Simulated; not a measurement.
# Simulated STM of Nb(100)-(3x1)-Pb, hollow site, part 3 of 3

What would an STM show on Nb(100)-(3x1)-Pb, hollow site at several biases?

Plane-wave DFT, PBE, built-in PAW (the session's first sound run).

So far, work function, upper face (eV): step 2 (relaxing the slab) 4.15.

**3. Band densities for the images (continued)**

Level of this step: plane-wave DFT, PBE, built-in PAW; Tersoff-Hamann images.

Band density in the ca plane at fractional y = 0.500, with atoms of Nb and Pb within 0.2 Å of it.

Values in Å⁻³, 13 rows by 16 columns, each cell a mean:
```
0.04 0.06 0.05 0.06 0.06 0.05 0.06 0.05 0.03 0.02 0.00 0.00 0.00 0.00 0.00 0.00
0.04 0.08 0.18 0.07 0.05 0.15 0.12 0.04 0.02 0.01 0.00 0.00 0.00 0.00 0.00 0.00
0.04 0.08 0.19 0.07 0.04 0.17 0.12 0.04 0.02 0.00 0.00 0.00 0.00 0.00 0.00 0.00
0.04 0.05 0.05 0.06 0.05 0.06 0.06 0.04 0.02 0.00 0.00 0.00 0.00 0.00 0.00 0.00
0.04 0.05 0.04 0.06 0.05 0.05 0.05 0.04 0.02 0.00 0.00 0.00 0.00 0.00 0.00 0.00
0.04 0.08 0.13 0.07 0.05 0.12 0.10 0.04 0.02 0.00 0.00 0.00 0.00 0.00 0.00 0.00
0.03 0.08 0.21 0.07 0.04 0.18 0.13 0.04 0.02 0.01 0.00 0.00 0.00 0.00 0.00 0.00
0.04 0.07 0.08 0.07 0.06 0.08 0.08 0.05 0.03 0.01 0.00 0.00 0.00 0.00 0.00 0.00
0.04 0.05 0.04 0.06 0.05 0.05 0.06 0.05 0.05 0.03 0.01 0.00 0.00 0.00 0.00 0.00
0.04 0.06 0.07 0.07 0.05 0.08 0.09 0.05 0.05 0.05 0.03 0.00 0.00 0.00 0.00 0.00
0.03 0.08 0.20 0.06 0.05 0.18 0.16 0.04 0.03 0.06 0.04 0.00 0.00 0.00 0.00 0.00
0.04 0.08 0.14 0.07 0.05 0.14 0.12 0.05 0.04 0.05 0.03 0.00 0.00 0.00 0.00 0.00
0.04 0.05 0.04 0.06 0.05 0.05 0.06 0.05 0.05 0.05 0.02 0.00 0.00 0.00 0.00 0.00
```
Columns run along c (16.0 Å, from fractional 0.31 to 0.93 of the cell), rows up along a (9.9 Å). Atoms in or near the plane, at fractional coordinates: Nb at (0.39, 0.17), Nb at (0.39, 0.50), Nb at (0.39, 0.83), Nb at (0.53, 0.17), Nb at (0.52, 0.50), Nb at (0.52, 0.83), Pb at (0.65, 0.17).

By hand: a state at energy E under a flat barrier decays with κ = 0.512 √(barrier in eV) Å⁻¹. For the window at +0.05 V the mean barrier is 4.14 − (+0.03) = 4.12 eV, so κ = 1.04 Å⁻¹ for states at the zone centre; the fit gives 1.11 Å⁻¹. It is larger, as for states with momentum along the surface, which decay faster.

Over the biases and setpoints the corrugation runs from 1.1 to 1.5 Å.

**4. Varying the input**

A run with a changed input: it repeats the earlier run that gave the images with kpoints.mp_grid.grid from [6, 18, 1] to [2, 5, 1]; its output block differs too.

input.yaml

```yaml
crystal:
  lattice:
    - [9.9, 0.0, 0.0]
    - [0.0, 3.3, 0.0]
    - [0.0, 0.0, 25.732932254]
  atoms:
    - { symbol: Nb, position: [1.7e-09, 0.0, 0.3303160291] }
    - { symbol: Nb, position: [0.3333333317, 0.0, 0.3303160291] }
    - { symbol: Nb, position: [0.6666666667, 0.0, 0.3303160291] }
    - { symbol: Nb, position: [0.1666666667, 0.5, 0.3944361995] }
    - { symbol: Nb, position: [0.5000000017, 0.5, 0.3944361995] }
    - { symbol: Nb, position: [0.8333333317, 0.5, 0.3944361995] }
    - { symbol: Nb, position: [0.0023326775, 0.0, 0.4591135836] }
    - { symbol: Nb, position: [0.3310006559, 0.0, 0.4591135836] }
    - { symbol: Nb, position: [0.6666666667, 0.0, 0.4580009182] }
    - { symbol: Nb, position: [0.1666666667, 0.5, 0.5272009481] }
    - { symbol: Nb, position: [0.5022486381, 0.5, 0.5225063535] }
    - { symbol: Nb, position: [0.8310846952, 0.5, 0.5225063535] }
    - { symbol: Nb, position: [-0.0192763126, 0.0, 0.5837101897] }
    - { symbol: Nb, position: [0.3526096459, 0.0, 0.5837101897] }
    - { symbol: Nb, position: [0.6666666667, 0.0, 0.5818731522] }
    - { symbol: Pb, position: [0.1666666667, 0.5, 0.6533621771] }
kpoints:
  mp_grid: { grid: [2, 5, 1] }
hamiltonian:
  xc: pbe
scf:
  occupations: { method: fermi_dirac, width: 0.05 }
  convergence: { dr2_threshold: 1.0e-09 }
  n_extra_bands: 31
efield:
  axis: 3
  dipole_correction: true
  ramp_position: 0.97
  ramp_width: 0.06
output:
  band_densities: [{ e_range: [-0.4, 0] }, { e_range: [0, 0.4] }]
  write_potential: true
  write_density: true
  volumetric_format: npy
```

Started as:

```
> dft run input.yaml --threads 4 --pin off --max-ram 6144MiB --backend cpu --events-out ev --progress --plain --runs-dir out
```

Numbers of over 12 decimals in the logs are rounded to 6 here.

The program printed:

```text
[...]
Crystal: 16 atoms, lattice volume = 840.695 Å³
Basis set: ecut = 420 eV, 16517 PW (Γ)
Bands: 136, of which v1, the nominal top of the filled ones, is band 105 counted from 1 (104 counted from 0)
Symmetry: 4 space group operations
[...]
k-points: 6 of 10
[...]
SCF iter   1: F=—  HF=-80182.278290 eV  |F-HF|=—  |Δ(HF+E_count)|=         —  Δρ=7.22e-3  dr2=7.55e0  ethr=1.77e-3  p=-0.095 e·Å  D=-2.05e-2 V/Å  ΔV_dip=0.53 eV  dr2_dipole=1.27e0  V_vac-E_F(+/−)=4.54/4.02 eV  ⟨swp⟩=10.0  Hψ=4145  notcnv=0  defer=6
[...]
SCF iter  12: F=-80182.068563 eV  HF=-80182.068563 eV  |F-HF|=3.06e-10  |Δ(HF+E_count)|=   1.30e-9  Δρ=1.22e-7  dr2=4.26e-10  ethr=1.00e-12  p=-0.074 e·Å  D=-1.60e-2 V/Å  ΔV_dip=0.41 eV  dr2_dipole=4.30e-11  V_vac-E_F(+/−)=4.11/3.70 eV  ⟨swp⟩=14.8  Hψ=3171  notcnv=0
SCF 1 converged in 12 iterations: F = -80182.068563 eV  dr2 = 4.26e-10
[...]
SCF converged after 12 iterations
Free energy (F): -80182.068563 eV
[...]
Internal energy: -80181.931027 eV  (E = F + TS)
E sigma→0 (E₀):  -80181.999795 eV
Entropy (-TS):   -0.137537 eV (-8.596 meV/atom)
Fermi energy:    3.751475 eV
Dipole field:    D = -0.016010 V/Å  (p = -0.074383 e·Å, saw-weighted, corrected)
Work function:   Φ+ = 4.1096 eV   Φ− = 3.6976 eV
[...]
--- Band table (eV; the first three rows and the last of 6) ---
  k-point 0: bands = [... 101 lower, 3.8292, 3.9202, 3.9369, 3.9425, 4.0291, 4.1261, 4.1270, 4.1516, ... 27 higher]
  k-point 1: bands = [... 101 lower, 3.2793, 3.2996, 3.6313, 3.6643, 3.7895, 3.9640, 4.0053, 4.0260, ... 27 higher]
  k-point 2: bands = [... 101 lower, 3.3628, 3.3866, 3.3902, 3.5029, 3.5206, 3.8523, 4.3199, 4.4499, ... 27 higher]
  k-point 5: bands = [... 101 lower, 3.4647, 3.4658, 3.6715, 3.7698, 3.8635, 3.9275, 4.1883, 4.2573, ... 27 higher]
--- Band densities, each state counted as filled ---
  window                                       electrons  max residual (eV)  cut levels
  e_range: [-0.4, 0]                            7.600000             3.0e-6           0
  e_range: [0, 0.4]                             8.800000             1.6e-5           0
```

It took 25 s on 4 threads of AMD EPYC 7B13 (Zen 3), shared host; peak memory 2.6 GiB.

```
                                      quantity  this run  earlier run  difference
                work function, upper face (eV)     4.110        4.141      -0.031
                work function, lower face (eV)     3.698        3.731      -0.033
                 dipole along the normal (e·Å)  -0.07438     -0.07403     -3.6e-4
                decay constant at -0.4 V (Å⁻¹)     1.283        1.178        0.11
corrugation at -0.4 V, setpoint from 3.5 Å (Å)     1.324        1.311       0.013
                decay constant at +0.4 V (Å⁻¹)     1.093        1.088      0.0045
corrugation at +0.4 V, setpoint from 3.5 Å (Å)     1.240        1.072        0.17
```

What moves beyond 0.01 in its unit (for the dipole 0.5 % and 5e-5 e·Å, for corrugations under 0.1 Å a tenth of their size): corrugation at +0.4 V, setpoint from 3.5 Å (+0.169 Å), decay constant at -0.4 V (+0.105 Å⁻¹), work function, lower face (-0.033 eV), work function, upper face (-0.031 eV) and corrugation at -0.4 V, setpoint from 3.5 Å (+0.0126 Å).

The change shows in the results, which are not taken further.

**5. Varying the input: kpoints.mp_grid.shift = [0.5, 0.5, 0.0]**

Another changed input: it repeats the earlier run that gave the images with kpoints.mp_grid.shift to [0.5, 0.5, 0.0]; its output block differs too.

Edit input.yaml of step 4 so:

```diff
@@ -23,3 +23,3 @@
 kpoints:
-  mp_grid: { grid: [2, 5, 1] }
+  mp_grid: { grid: [6, 18, 1], shift: [0.5, 0.5, 0.0] }
 hamiltonian:
```

The program printed:

```text
[...]
Crystal: 16 atoms, lattice volume = 840.695 Å³
Basis set: ecut = 420 eV, 16517 PW (Γ)
Bands: 136, of which v1, the nominal top of the filled ones, is band 105 counted from 1 (104 counted from 0)
Symmetry: 4 space group operations
[...]
k-points: 27 of 108
[...]
SCF iter   1: F=—  HF=-80182.211420 eV  |F-HF|=—  |Δ(HF+E_count)|=         —  Δρ=7.93e-3  dr2=9.45e0  ethr=1.77e-3  p=-0.095 e·Å  D=-2.05e-2 V/Å  ΔV_dip=0.53 eV  dr2_dipole=1.63e0  V_vac-E_F(+/−)=4.56/4.03 eV  ⟨swp⟩=9.8  Hψ=18298  notcnv=0  defer=50
[...]
SCF iter  12: F=-80181.957509 eV  HF=-80181.957509 eV  |F-HF|=2.47e-10  |Δ(HF+E_count)|=  8.59e-10  Δρ=6.58e-8  dr2=1.17e-10  ethr=1.00e-12  p=-0.073 e·Å  D=-1.57e-2 V/Å  ΔV_dip=0.40 eV  dr2_dipole=8.62e-12  V_vac-E_F(+/−)=4.14/3.74 eV  ⟨swp⟩=14.7  Hψ=12211  notcnv=0
SCF 1 converged in 12 iterations: F = -80181.957509 eV  dr2 = 1.17e-10
[...]
SCF converged after 12 iterations
Free energy (F): -80181.957509 eV
[...]
Internal energy: -80181.785711 eV  (E = F + TS)
E sigma→0 (E₀):  -80181.871610 eV
Entropy (-TS):   -0.171798 eV (-10.737 meV/atom)
Fermi energy:    3.725949 eV
Dipole field:    D = -0.015706 V/Å  (p = -0.072968 e·Å, saw-weighted, corrected)
Work function:   Φ+ = 4.1420 eV   Φ− = 3.7378 eV
[...]
--- Band table (eV; the first three rows and the last of 27) ---
  k-point 0: bands = [... 101 lower, 3.7666, 3.7995, 3.8612, 3.8866, 4.0185, 4.0496, 4.0714, 4.1613, ... 27 higher]
  k-point 1: bands = [... 101 lower, 3.6486, 3.7203, 3.7691, 3.8048, 3.8569, 3.9323, 3.9635, 4.0963, ... 27 higher]
  k-point 2: bands = [... 101 lower, 3.5042, 3.6010, 3.7321, 3.7936, 3.8255, 3.8535, 3.9207, 3.9723, ... 27 higher]
  k-point 26: bands = [... 101 lower, 3.5695, 3.6022, 3.8104, 3.8762, 4.0183, 4.0408, 4.2989, 4.3276, ... 27 higher]
--- Band densities, each state counted as filled ---
  window                                       electrons  max residual (eV)  cut levels
  e_range: [-0.4, 0]                            8.222222             3.2e-6           0
  e_range: [0, 0.4]                             8.740741             1.8e-5           0
```

The job ended after 2 min (4 threads; peak memory 4.5 GiB).

Numbers from this step:

```
energy at zero smearing        : -80181.8716 eV
work function, upper face      : 4.142 eV
work function, lower face      : 3.738 eV
dipole along the normal        : -0.07297 e·Å
decay constant at -0.4 V       : 1.167 Å⁻¹
decay constant at +0.4 V       : 1.089 Å⁻¹
step between the vacuum levels : 0.4042 eV
```

Tip height over the top atom over a1 and a2. Constant current at the density 1.492e-05 e/Å^3, sample bias -0.4 V.

Values in Å, 12 rows by 16 columns, each cell a mean:
```
3.52 3.67 3.77 3.77 3.67 3.52 3.24 3.00 2.79 2.71 2.69 2.69 2.71 2.79 3.00 3.24
3.56 3.73 3.83 3.83 3.73 3.56 3.28 3.02 2.79 2.71 2.69 2.69 2.71 2.79 3.02 3.28
3.62 3.79 3.89 3.89 3.79 3.62 3.33 3.05 2.80 2.71 2.68 2.68 2.71 2.80 3.05 3.33
3.68 3.84 3.95 3.95 3.84 3.68 3.37 3.09 2.81 2.71 2.68 2.68 2.71 2.81 3.09 3.37
3.72 3.88 3.98 3.98 3.88 3.72 3.41 3.11 2.82 2.71 2.68 2.68 2.71 2.82 3.11 3.41
3.73 3.90 4.00 4.00 3.90 3.73 3.42 3.12 2.82 2.71 2.67 2.67 2.71 2.82 3.12 3.42
3.73 3.89 4.00 4.00 3.89 3.73 3.42 3.12 2.82 2.71 2.67 2.67 2.71 2.82 3.12 3.42
3.70 3.87 3.97 3.97 3.87 3.70 3.39 3.10 2.82 2.71 2.68 2.68 2.71 2.82 3.10 3.39
3.65 3.82 3.92 3.92 3.82 3.65 3.35 3.07 2.81 2.71 2.68 2.68 2.71 2.81 3.07 3.35
3.59 3.76 3.86 3.86 3.76 3.59 3.30 3.04 2.80 2.71 2.68 2.68 2.71 2.80 3.04 3.30
3.54 3.70 3.80 3.80 3.70 3.54 3.25 3.01 2.79 2.71 2.69 2.69 2.71 2.79 3.01 3.25
3.51 3.66 3.76 3.76 3.66 3.51 3.23 2.99 2.78 2.71 2.69 2.69 2.71 2.78 2.99 3.23
```
Columns: a1 from 0 to 0.958; rows upwards: a2 from 0 to 0.958.

Tip height over the top atom over a1 and a2. Constant current at the density 1.972e-05 e/Å^3, sample bias +0.4 V.

Ten even steps from '0' (2.89 Å) to '9' (3.96 Å):
```
567888765432100000001234
567888765432100000001234
577888775432100000001234
678888876432100000001234
678898876432100000001234
678999876532100000001235
678999876532100000001235
688999886532100000001235
789999987542100000001245
789999987542100000001245
789999987542100000001245
789999987542100000001245
789999987542100000001245
789999987542100000001245
789999987542100000001245
688999886532100000001235
678999876532100000001235
678999876532100000001235
678898876432100000001234
678888876432100000001234
577888775432100000001234
567888765432100000001234
567888765432100000001234
567888765432100000001234
```
Columns: a1 from 0 to 0.958; rows upwards: a2 from 0 to 0.958.

```
                                      quantity  this run  earlier run  difference
                work function, upper face (eV)     4.142        4.141      0.0014
                work function, lower face (eV)     3.738        3.731      0.0072
                 dipole along the normal (e·Å)  -0.07297     -0.07403      0.0011
                decay constant at -0.4 V (Å⁻¹)     1.167        1.178      -0.010
corrugation at -0.4 V, setpoint from 3.5 Å (Å)     1.345        1.311       0.033
                decay constant at +0.4 V (Å⁻¹)     1.089        1.088      7.6e-4
corrugation at +0.4 V, setpoint from 3.5 Å (Å)     1.072        1.072      3.3e-4
```

What moves beyond 0.01 in its unit (for the dipole 0.5 % and 5e-5 e·Å, for corrugations under 0.1 Å a tenth of their size): corrugation at -0.4 V, setpoint from 3.5 Å (+0.0334 Å), dipole along the normal (+0.00106 e·Å) and decay constant at -0.4 V (-0.0103 Å⁻¹).

**6. Summary of results**

```json
{
 "work function": "4.14 eV",
 "filled states, sample bias -0.05 V, setpoint the mean density at 3.5 Å": "corrugation 1.2 Å, highest over Pb",
 "filled states, sample bias -0.4 V, setpoint the mean density at 3.5 Å": "corrugation 1.3 Å, highest over Pb",
 "filled states, sample bias -1.2 V, setpoint the mean density at 3.5 Å": "corrugation 1.3 Å, highest over Pb",
 "empty states, sample bias +0.05 V, setpoint the mean density at 3.5 Å": "corrugation 1.5 Å, highest over Pb",
 "empty states, sample bias +0.4 V, setpoint the mean density at 3.5 Å": "corrugation 1.1 Å, highest over Pb",
 "empty states, sample bias +1.2 V, setpoint the mean density at 3.5 Å": "corrugation 1.2 Å, highest over Pb"
}
```

What this shows: The bright spots lie over Pb in the filled states and over Pb in the empty states, with corrugations from 1.1 to 1.5 Å. Between 3 and 5 Å the density falls as exp(−2κz) with κ from 1.03 to 1.19 Å⁻¹, so the current drops by a factor of 7.9 to 11 per ångström. Windows of 0.1 eV or less hold few states of the mesh, so their images are sensitive to sampling. The Tersoff-Hamann model takes an s-wave tip and leaves out forces between tip and sample. The in-plane cell was held at the value typed in, not relaxed. Spin-orbit coupling is left out, which matters for the bands of elements this heavy.

[Logs are printed without paths, hosts, clocks, repeated set-up lines and the standing remarks that a program may print on its own settings, such as how far it seeks lower states.]

[Hosts, paths, dates, database ids (printed as entryN), source tags and the programs' standing remarks are cut or masked in the printed files.]
